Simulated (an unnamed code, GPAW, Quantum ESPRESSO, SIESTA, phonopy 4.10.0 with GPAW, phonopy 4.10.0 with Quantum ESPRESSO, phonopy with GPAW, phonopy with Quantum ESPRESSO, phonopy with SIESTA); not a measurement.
## HfO2 (P-3m1): zone-centre modes from displaced atoms

Wanted: relaxed cell and Γ modes of HfO2 (P-3m1), from more than one program.

Method: DFT LDA, plane waves, GBRV ultrasoft pseudopotentials (first level), in Quantum ESPRESSO 7.5.

This is a report of a sequence of runs, with most program output left out.

**1. The structure**

The cell holds 3 atoms: 1 Hf and 2 O. Its edges and angles: a = 3.240 Å, b = 3.240 Å, c = 20.000 Å, α = 90.0°, β = 90.0°, γ = 120.0°. Vacuum lies along c.

**2. A first look**

A cheap run with smearing and empty bands tells whether the crystal has a gap, which sets the smearing width and the k meshes later on.

This step: DFT LDA, scalar-relativistic, plane waves, PAW; PAW set soft_1 (unnamed code).

Input file input.yaml:

```yaml
crystal:
  lattice:
    - [3.24, 0.0, 0.0]
    - [-1.62, 2.80592, 0.0]
    - [0.0, 0.0, 20.0]
  atoms:
    - { symbol: Hf, position: [0.0, 0.0, 0.5] }
    - { symbol: O, position: [0.333333, 0.666667, 0.55635] }
    - { symbol: O, position: [0.666667, 0.333333, 0.44365] }
kpoints:
  mp_grid: { grid: [6, 6, 1] }
hamiltonian:
  xc: lda
  pseudopotentials: { kind: paw, paw: { folder: soft_1 }, xc_functional: pbe }
scf:
  occupations: { method: gaussian, width: 0.1 }
output:
  forces: true
  stress: true
  eigenvalues: true
```

Launch:

```
dft run input.yaml --threads 2 --pin off --max-ram 5120MiB --backend cpu --events-out ev --progress --plain --runs-dir out
```

Run time: 1.2 s. Hardware: 2 threads of Arm Neoverse V1, shared host; peak memory 0.36 GiB.

Numbers from this step:

* gap on the k-mesh: 3.865 eV
* area per atom: 3.03 Å²

A gap of 3.9 eV opens on this mesh, so the crystal is taken as an insulator.

**3. The level's own cell, Quantum ESPRESSO LDA**

A level has its own equilibrium cell, which is sought here; levels that aren't relaxed below take the first one's cell. Plane waves with GBRV ultrasoft potentials: the basis doesn't move with the atoms and converges with the cutoff.

This step: DFT LDA, plane waves, GBRV ultrasoft pseudopotentials (Quantum ESPRESSO 7.5).

Input file relax.py:

```python
import os
import numpy as np
from ase.io import read, write
from ase.calculators.espresso import Espresso, EspressoProfile
from ase.constraints import FixSymmetry
from ase.optimize import BFGS
from ase.filters import FrechetCellFilter

def calculator(label):
    return Espresso(profile=EspressoProfile(command='mpirun -n 2 pw.x -nk 2', pseudo_dir=os.path.abspath('pseudo')), directory=label,
                    pseudopotentials={'Hf': 'Hf.upf', 'O': 'O.upf'}, kpts=(9, 9, 1),
                    input_data=dict(ecutwfc=61.0, ecutrho=366.0, occupations='smearing', smearing='gaussian', degauss=0.002, conv_thr=1e-10,
                                    mixing_beta=0.7, electron_maxstep=200, tprnfor=True, tstress=True))

atoms = read('POSCAR')
atoms.set_constraint(FixSymmetry(atoms, symprec=1e-3))
atoms.calc = calculator('relax')
opt = BFGS(FrechetCellFilter(atoms, mask=[1, 1, 0, 0, 0, 1]), trajectory='relax.traj')
if not opt.run(fmax=0.002, steps=80):
    raise RuntimeError('relaxation not converged')
print('cell', atoms.cell.cellpar().round(4), 'volume per atom', round(atoms.get_volume() / len(atoms), 4))
```

Input file POSCAR:

```
Hf O 
 1.0000000000000000
     3.2400000000000002    0.0000000000000000    0.0000000000000000
    -1.6200000000000001    2.8059200000000000    0.0000000000000000
     0.0000000000000000    0.0000000000000000   20.0000000000000000
 Hf  O  
   1   2
Direct
  0.0000000000000000  0.0000000000000000  0.5000000000000000
  0.3333330000000000  0.6666670000000000  0.5563500000000000
  0.6666670000000000  0.3333330000000000  0.4436500000000000
```

Launch:

```
python relax.py
```

Relaxation path:

| step | energy less that of the first step (eV) | largest force (eV/Å) | volume (Å³) |
| --- | --- | --- | --- |
| 1 | 0.0000 | 3.1518 | 181.82 |
| 2 | -0.3357 | 2.3650 | 178.57 |
| 3 | -0.6305 | 0.4755 | 170.52 |
| 4 | -0.6621 | 0.2895 | 173.07 |
| 5 | -0.6666 | 0.2084 | 173.43 |
| 6 | -0.6783 | 0.0301 | 176.04 |
| 7 | -0.6785 | 0.0107 | 176.45 |
| 8 | -0.6786 | 0.0007 | 176.51 |

| cell as run | before | after | change |
| --- | --- | --- | --- |
| a (Å) | 3.240 | 3.192 | -1.5 % |
| b (Å) | 3.240 | 3.192 | -1.5 % |

The atoms that moved most (Å, along periodic axes as changes of fractional coordinates times the final cell, across vacuum about the mean position):

| atom | dx | dy | dz | length |
| --- | --- | --- | --- | --- |
| O2 | 0.000 | 0.000 | -0.175 | 0.175 |
| O3 | 0.000 | 0.000 | 0.175 | 0.175 |

The relaxed structure:

```cif
data_structure
_symmetry_space_group_name_H-M 'P 1'
_symmetry_Int_Tables_number 1
_cell_length_a 3.1923
_cell_length_b 3.1923
_cell_length_c 20.0000
_cell_angle_alpha 90.000
_cell_angle_beta 90.000
_cell_angle_gamma 120.000
_cell_volume 176.51
loop_
_atom_site_label
_atom_site_type_symbol
_atom_site_fract_x
_atom_site_fract_y
_atom_site_fract_z
_atom_site_occupancy
Hf1 Hf 0.00000 0.00000 0.50000 1
O2 O 0.33333 0.66667 0.54759 1
O3 O 0.66667 0.33333 0.45241 1
```

Numbers from this step:

* area per atom: 2.942 Å²

The cutoff is raised for this step, since the stress converges more slowly than the forces and a low one would shrink the cell.

**4. Forces on displaced atoms, Quantum ESPRESSO LDA (own cell)**

At the zone centre all cells move alike, so single atoms of the unit cell are moved, by 0.01 Å along the few directions that symmetry leaves unlike. In this tall cell the chosen directions point almost along c, so the in-plane shifts are only some thousandths of an Å and the in-plane and shear modes carry more noise.

Input file forces.py:

```python
import os
import numpy as np
from ase.io import read, write
from ase.calculators.espresso import Espresso, EspressoProfile
from glob import glob

def calculator(label):
    return Espresso(profile=EspressoProfile(command='mpirun -n 2 pw.x -nk 2', pseudo_dir=os.path.abspath('pseudo')), directory=label,
                    pseudopotentials={'Hf': 'Hf.upf', 'O': 'O.upf'}, kpts=(9, 9, 1),
                    input_data=dict(ecutwfc=45.0, ecutrho=270.0, occupations='smearing', smearing='gaussian', degauss=0.002, conv_thr=1e-10,
                                    mixing_beta=0.7, electron_maxstep=200, tprnfor=True, tstress=False))

forces = []
for name in sorted(glob('POSCAR-*')):
    atoms = read(name, format='vasp')
    atoms.calc = calculator(name.replace('POSCAR', 'disp'))
    forces.append(atoms.get_forces())
    print(name, 'energy', round(atoms.get_potential_energy(), 6), 'eV  largest force', round(float(abs(forces[-1]).max()), 5), 'eV/A', flush=True)
np.save('forces.npy', np.array(forces))
```

Input file POSCAR:

```
Hf O 
 1.0000000000000000
     3.1922634500165796    0.0000000000000000    0.0000000000000000
    -1.5961317000082902    2.7645812577206703    0.0000000000000000
     0.0000000000000000    0.0000000000000000   20.0000000000000000
 Hf  O  
   1   2
Direct
  0.0000000000000000  0.0000000000000000  0.5000000000000000
  0.3333333333333333  0.6666666666666665  0.5475917000000000
  0.6666666666666666  0.3333333333333333  0.4524083000000000
```

Input file displace.py:

```python
import phonopy
from phonopy.interface.calculator import read_crystal_structure, write_supercells_with_displacements

cell, info = read_crystal_structure('POSCAR', interface_mode='vasp')
ph = phonopy.Phonopy(cell, supercell_matrix=[1, 1, 1], primitive_matrix='P')
ph.generate_displacements(distance=0.01)
write_supercells_with_displacements('vasp', ph.supercell, ph.supercells_with_displacements)
ph.save('phonopy_disp.yaml')
print(len(ph.supercells_with_displacements), 'displaced supercells of', len(ph.supercell), 'atoms')
```

Launch:

```
python displace.py
python forces.py
```

The largest force components lie between 0.16 and 0.29 eV/Å. The forces are taken at 45 Ry, well under the cutoff of the relaxation, so they carry a larger basis error.

**5. From forces to phonons, Quantum ESPRESSO LDA (own cell)**

Forces over shifts give the constants, symmetry fills in the rest, and the drift of the forces is removed so that the acoustic modes vanish at Γ.

Input file phonons.py:

```python
import numpy as np
import phonopy

ph = phonopy.load('phonopy_disp.yaml', produce_fc=False, is_nac=False)
f = np.load('forces.npy')
ph.forces = f - f.mean(axis=1, keepdims=True)
ph.produce_force_constants()
ph.symmetrize_force_constants()
ph.run_qpoints([[0, 0, 0]])
print('THz', np.round(ph.qpoints.frequencies[0], 3))
ph.set_irreps([0, 0, 0], degeneracy_tolerance=0.05)
ph.show_irreps()
```

Launch:

```
python phonons.py
```

Numbers from this step:

| Property | Result |
| --- | --- |
| highest optical zone-centre mode (no LO-TO term) | 565.6 cm⁻¹ |
| lowest optical zone-centre mode | 308.3 cm⁻¹ |

No LO-TO term; unit eigenvectors of the mass-weighted matrix. Modes at Γ, with each element's share of the kinetic energy:

| mode | frequency (cm⁻¹) | Hf % | O % |
| --- | --- | --- | --- |
| 1 | 0.0 | 85 | 15 |
| 2 | 0.0 | 85 | 15 |
| 3 | 0.0 | 85 | 15 |
| 4 | 308.3 | 15 | 85 |
| 5 | 308.3 | 15 | 85 |
| 6 | 539.3 | 15 | 85 |
| 7 | 544.2 | 0 | 100 |
| 8 | 544.2 | 0 | 100 |
| 9 | 565.6 | 0 | 100 |

Displacements in mode 4 (308.3 cm⁻¹), the largest set to 1:
```
Hf1  0.00 -0.18  0.00
O2   0.00  1.00  0.00
O3   0.00  1.00  0.00
```

Displacements in mode 6 (539.3 cm⁻¹), the largest set to 1:
```
Hf1  0.00  0.00 -0.18
O2   0.00  0.00  1.00
O3   0.00  0.00  1.00
```

The lowest optical mode at Γ lies at 308 cm⁻¹.

**6. Relaxing the cell, GPAW LDA**

A level has its own equilibrium cell, which is sought here; levels that aren't relaxed below take the first one's cell. Plane waves don't move with the atoms and converge with the cutoff; the PAW setups add fixed atomic parts.

This step: DFT LDA, scalar-relativistic, plane waves, GPAW PAW setups (GPAW 26.7.0).

Input file relax.py:

```python
import os
import numpy as np
from ase.io import read, write
from gpaw import GPAW, PW, FermiDirac
from ase.constraints import FixSymmetry
from ase.optimize import BFGS
from ase.filters import FrechetCellFilter

def calculator(label):
    return GPAW(mode=PW(850), xc='LDA', kpts={'size': (9, 9, 1), 'gamma': True}, occupations=FermiDirac(0.01),
                convergence={'forces': 1e-4, 'density': 1e-7}, maxiter=200, txt=label + '.txt')

atoms = read('POSCAR')
atoms.set_constraint(FixSymmetry(atoms, symprec=1e-3))
atoms.calc = calculator('relax')
opt = BFGS(FrechetCellFilter(atoms, mask=[1, 1, 0, 0, 0, 1]), trajectory='relax.traj')
if not opt.run(fmax=0.002, steps=80):
    raise RuntimeError('relaxation not converged')
print('cell', atoms.cell.cellpar().round(4), 'volume per atom', round(atoms.get_volume() / len(atoms), 4))
```

POSCAR is that of step 4.

Launch:

```
mpirun -n 2 gpaw python relax.py
```

Little changed from the start: no atom moved by 0.005 Å and no cell edge by 0.1 %.

Numbers from this step:

```yaml
area_per_atom: 2.947 Å²
```

The cutoff is raised for this step, since the stress converges more slowly than the forces and a low one would shrink the cell.

**7. Displaced cells, GPAW LDA (own cell)**

In this tall cell the chosen directions point almost along c, so the in-plane shifts are only some thousandths of an Å and the in-plane and shear modes carry more noise.

Input file forces.py:

```python
import os
import numpy as np
from ase.io import read, write
from gpaw import GPAW, PW, FermiDirac
from glob import glob
from ase.parallel import parprint, world

def calculator(label):
    return GPAW(mode=PW(650), xc='LDA', kpts={'size': (9, 9, 1), 'gamma': True}, occupations=FermiDirac(0.01),
                convergence={'forces': 1e-4, 'density': 1e-7}, maxiter=200, txt=label + '.txt')

forces = []
for name in sorted(glob('POSCAR-*')):
    atoms = read(name, format='vasp')
    atoms.calc = calculator(name.replace('POSCAR', 'disp'))
    forces.append(atoms.get_forces())
    parprint(name, 'energy', round(atoms.get_potential_energy(), 6), 'eV  largest force', round(float(abs(forces[-1]).max()), 5), 'eV/A', flush=True)
if world.rank == 0:
    np.save('forces.npy', np.array(forces))
```

Input file POSCAR:

```
Hf O 
 1.0000000000000000
     3.1950956247568465    0.0000000000000000    0.0000000000000000
    -1.5975478123784232    2.7670339785599416    0.0000000000000000
     0.0000000000000000    0.0000000000000000   20.0000000000000000
 Hf  O  
   1   2
Direct
  0.0000000000000000  0.0000000000000000  0.5000000000000000
  0.3333333333333333  0.6666666666666666  0.5477370000000000
  0.6666666666666666  0.3333333333333333  0.4522630000000001
```

displace.py is that of step 4.

Launch:

```
python displace.py
mpirun -n 2 gpaw python forces.py
```

Numbers from this step:

```yaml
net_force_left_over_by_displaced_cell: 1.00e-5, 0.00114, 4.10e-4 eV/Å
```

The largest force components lie between 0.15 and 0.28 eV/Å. The forces are taken at 650 eV, well under the cutoff of the relaxation, so they carry a larger basis error.

**8. Force constants by phonopy, GPAW LDA (own cell)**

phonons.py is that of step 5.

Launch:

```
python phonons.py
```

Numbers from this step:

```
highest optical zone-centre mode (no LO-TO term) : 567.4 cm⁻¹
lowest optical zone-centre mode                  : 305.1 cm⁻¹
```

No LO-TO term; unit eigenvectors of the mass-weighted matrix. The modes at Γ (shares of kinetic energy by element, %):

| mode | frequency (cm⁻¹) | Hf % | O % |
| --- | --- | --- | --- |
| 1 | 0.0 | 85 | 15 |
| 2 | 0.0 | 85 | 15 |
| 3 | 0.0 | 85 | 15 |
| 4 | 305.1 | 15 | 85 |
| 5 | 305.1 | 15 | 85 |
| 6 | 537.5 | 15 | 85 |
| 7 | 545.4 | 0 | 100 |
| 8 | 545.4 | 0 | 100 |
| 9 | 567.4 | 0 | 100 |

The highest optical mode goes from 565.6 cm⁻¹ in the first level to 567.4 cm⁻¹, in a cell 0.2 % larger.

**9. The two compared: Quantum ESPRESSO LDA GBRV ultrasoft 45 (own cell) and GPAW LDA 650 (own cell)**

Modes are matched by rank at each shared wavevector, so modes of unlike symmetry can be paired where their order differs.

Numbers from this step:

```yaml
root_mean_square_difference: 2.22 cm⁻¹
largest_difference: 3.23 cm⁻¹
```

Mode numbers are those of the first run; the acoustic modes at Γ are left out. Frequencies side by side, by row:

| q (reciprocal lattice) | mode | Quantum ESPRESSO LDA GBRV ultrasoft 45 (own cell) (cm⁻¹) | GPAW LDA 650 (own cell) (cm⁻¹) |
| --- | --- | --- | --- |
| 0 0 0 | 4 | 308.3 | 305.1 |
| 0 0 0 | 5 | 308.3 | 305.1 |
| 0 0 0 | 6 | 539.3 | 537.5 |
| 0 0 0 | 7 | 544.2 | 545.4 |
| 0 0 0 | 8 | 544.2 | 545.4 |
| 0 0 0 | 9 | 565.6 | 567.4 |

The largest difference on the solved modes is 3.2 cm⁻¹, 0.57 % of the first level's highest frequency, between 308 and 305 cm⁻¹ as paired by rank.

**10. Relaxing the atoms, SIESTA LDA DZP**

The cell is kept, and the atoms are brought to rest at this level, so that the force constants belong to its own geometry. Strictly confined atomic orbitals (DZP) keep the basis small; forces then carry an error of the basis and a ripple from the real-space grid.

This step: DFT LDA, numerical atomic orbitals (DZP), PseudoDojo norm-conserving pseudopotentials converted to PSML (SIESTA 5.4.2).

Input file relax.py:

```python
import os
import numpy as np
from ase.io import read, write
from ase.units import Rydberg
from ase.calculators.siesta import Siesta
from ase.calculators.siesta.parameters import Species
from ase.constraints import FixSymmetry
from ase.optimize import BFGS

def calculator(label):
    return Siesta(label='siesta', directory=label, command='mpirun -n 2 siesta < PREFIX.fdf > PREFIX.out', xc='PW92', basis_set='DZP',
                  energy_shift=0.002 * Rydberg, mesh_cutoff=800 * Rydberg, spin='non-polarized', pseudo_path=os.path.abspath('pseudo'), symlink_pseudos=True,
                  species=[Species(symbol=e, basis_set='DZP', pseudopotential=e + '.psml') for e in ['Hf', 'O']],
                  fdf_arguments={'kgrid.MonkhorstPack': ['9 0 0 0.0', '0 9 0 0.0', '0 0 1 0.0'], 'SCF.DM.Tolerance': 1e-6, 'MaxSCFIterations': 200, 'SCF.MustConverge': True,
                                 'ElectronicTemperature': '0.01 eV', 'SCF.Mixer.Weight': 0.2, 'SCF.Mixer.History': 8, 'Diag.ParallelOverK': True,
                                 'Grid.CellSampling': ['0.5 0.5 0.0', '0.5 0.0 0.5', '0.0 0.5 0.5']})

atoms = read('POSCAR')
atoms.set_constraint(FixSymmetry(atoms, symprec=1e-3))
atoms.calc = calculator('relax')
opt = BFGS(atoms, trajectory='relax.traj')
if not opt.run(fmax=0.002, steps=80):
    raise RuntimeError('relaxation not converged')
print('cell', atoms.cell.cellpar().round(4), 'volume per atom', round(atoms.get_volume() / len(atoms), 4))
```

Input file POSCAR:

```
Hf O 
 1.0000000000000000
     3.1922634500165796    0.0000000000000000    0.0000000000000000
    -1.5961317000082902    2.7645812577206703    0.0000000000000000
     0.0000000000000000    0.0000000000000000   20.0000000000000000
 Hf  O  
   1   2
Direct
  0.0000000000000000  0.0000000000000000  0.5000000000000000
  0.3333333333333333  0.6666666666666665  0.5475917000000000
  0.6666666666666666  0.3333333333333333  0.4524083000000000
```

Launch:

```
python relax.py
```

Relaxation path:

| step | energy less that of the first step (eV) | largest force (eV/Å) |
| --- | --- | --- |
| 1 | 0.0000 | 0.2889 |
| 2 | -0.0021 | 0.2080 |
| 3 | -0.0043 | 0.0017 |

The atoms that moved most (Å):

| atom | dx | dy | dz | length |
| --- | --- | --- | --- | --- |
| O2 | 0.000 | 0.000 | 0.015 | 0.015 |
| O3 | 0.000 | 0.000 | -0.015 | 0.015 |

Final coordinates:

```
CELL_PARAMETERS angstrom
3.19226 0.00000 0.00000
-1.59613 2.76458 0.00000
0.00000 0.00000 20.00000
ATOMIC_POSITIONS crystal
Hf 0.00000 0.00000 0.50000
O 0.33333 0.66667 0.54833
O 0.66667 0.33333 0.45167
```

Worked out from the results:

| Quantity | Value |
| --- | --- |
| area per atom | 2.942 Å² |

The free energy falls by 1.4 meV an atom, and the optimiser's largest gradient ends at 0.002 eV/Å.

[end of part 1 of 2]

[Host names and launcher messages were left out of these logs when they were recorded.]

[Logs are printed without paths, hosts, clocks, repeated set-up lines and the standing remarks that a program may print on its own settings, such as how far it seeks lower states.]

[Hosts, paths, dates, database ids (printed as entryN), source tags and the programs' standing remarks are cut or masked in the printed files.]
